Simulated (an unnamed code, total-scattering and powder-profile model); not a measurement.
## AlCl₂F: G(r) from the structure

Space group C2/m (no. 12), a = 5.9252 Å, b = 9.2465 Å, c = 6.4260 Å, β = 107.01°.

```
site  atom       x       y       z
  8j    Cl  0.2455  0.8207  0.7792
  4g    Al     1/2  0.3435       0
  4i     F  0.8441       0  0.8459
```

A made-up structure: cell and coordinates come from a r2SCAN relaxation of a made-up starting structure.

G(r) = 4πr[ρ(r) − ρ₀] is calculated in real space: each pair gives a Gaussian of variance (Ui + Uj)(1 − δ₂/r² + Qbroad²r²) and weight bi bj/⟨b⟩², damped by exp(−(Qdamp r)²/2) and cut at Qmax. Settings: X-ray weights (bi = Z), Uiso Cl 0.0142, Al 0.0125, F 0.0166 Å², Qmax 20 Å⁻¹, Qdamp 0.045 Å⁻¹, Qbroad 0.02 Å⁻¹, δ₂ 1 Å², r up to 20.0 Å.

Predict G(r) up to 20 Å.

| maximum (Å) | G (Å⁻²) | heaviest pairs near it |
| --- | --- | --- |
| 2.31 | 1.4 | Cl–Al 2.315 Å, 2 per Cl on average |
| 3.14 | 1.7 | Cl–Cl 3.110 to 3.238 Å, 3 per Cl on average; Cl–F 3.028 to 3.095 Å, 3 per Cl on average |
| 3.90 | 0.2 | Cl–Al 3.870 Å, 1 per Cl on average; Cl–F 3.824 Å, 1 per Cl on average; Cl–Cl 3.834 to 3.902 Å, 2 per Cl on average |

Weights bi bj/⟨b⟩² an atom pair: Cl–Cl 1.47, Cl–Al 1.13, Cl–F 0.78, Al–Al 0.86, Al–F 0.60, F–F 0.41.

Further pairs under 3.3 Å, not among the heaviest above: Al–F 1.842 Å, 2 per Al; F–F 2.279 Å, 1 per F; Al–Al 2.894 Å, 1 per Al.

Maxima of clear prominence from the shortest distance on, r in Å (G in Å⁻²): 2.31 (1.4), 3.14 (1.7), 3.90 (0.2), 5.45 (1.5), 7.84 (1.5), 8.48 (0.1), 9.08 (0.2), 10.14 (1.7), 11.03 (0.7), 12.05 (0.9), 13.18 (0.5), 14.06 (0.7), 14.92 (1.2), 15.95 (0.4), 17.61 (0.5), 18.46 (0.5), 19.29 (0.7).

r in Å, G in Å⁻²: 0.90 -0.5, 1.05 -0.6, 1.20 -0.7, 1.35 -0.8, 1.50 -0.8, 1.65 -0.6, 1.80 -0.2, 1.95 -0.3, 2.10 -0.1, 2.25 1.2, 2.40 0.9, 2.55 -0.7, 2.70 -1.2, 2.85 -0.4, 3.00 1.0, 3.15 1.7, 3.30 1.0, 3.45 -0.1, 3.60 -0.7, 3.75 -0.2, 3.90 0.2, 4.05 -0.1, 4.20 -0.6, 4.35 -1.2, 4.50 -1.5, 4.65 -1.1, 4.80 -0.7, 4.95 -0.9, 5.10 -0.5, 5.25 0.6, 5.40 1.5, 5.55 1.3, 5.70 0.9, 5.85 1.1, 6.00 0.6, 6.15 -0.4, 6.30 -0.5, 6.45 -0.4, 6.60 -0.7, 6.75 -0.9, 6.90 -0.8, 7.05 -0.5, 7.20 0.1, 7.35 0.8, 7.50 0.8, 7.65 0.9, 7.80 1.4, 7.95 1.1, 8.10 0.0, 8.25 -0.4, 8.40 0.0, 8.55 0.0, 8.70 -0.5, 8.85 -0.5, 9.00 0.1, 9.15 0.1, 9.30 -0.5, 9.45 -1.1, 9.60 -1.5, 9.75 -1.2, 9.90 0.2, 10.05 1.5, 10.20 1.6, 10.35 1.2, 10.50 0.4, 10.65 -0.4, 10.80 -0.4, 10.95 0.5, 11.10 0.5, 11.25 -0.6, 11.40 -1.7, 11.55 -1.7, 11.70 -0.5, 11.85 0.6, 12.00 0.8, 12.15 0.8, 12.30 0.2, 12.45 -0.4, 12.60 -0.2, 12.75 0.1, 12.90 -0.1, 13.05 0.2, 13.20 0.5, 13.35 -0.1, 13.50 -0.7, 13.65 -0.5, 13.80 0.1, 13.95 0.5, 14.10 0.7, 14.25 -0.2, 14.40 -0.9, 14.55 -0.2, 14.70 0.7, 14.85 1.1, 15.00 1.1, 15.15 0.4, 15.30 -0.3, 15.45 -0.3, 15.60 0.1, 15.75 0.2, 15.90 0.3, 16.05 0.2, 16.20 -0.2, 16.35 -0.7, 16.50 -0.9, 16.65 -0.9, 16.80 -0.7, 16.95 -0.2, 17.10 0.3, 17.25 0.5

Run time: 29 s on 4 threads of AMD EPYC 9B45 (Zen 5), shared host (unnamed code, cell relaxation, r2SCAN, AlCl2F, 8 atoms, k-mesh 6×6×5, cutoff 500 eV).

[Logs are printed without paths, hosts, clocks, repeated set-up lines and the standing remarks that a program may print on its own settings, such as how far it seeks lower states.]

[A formula made up here can match a known compound.]
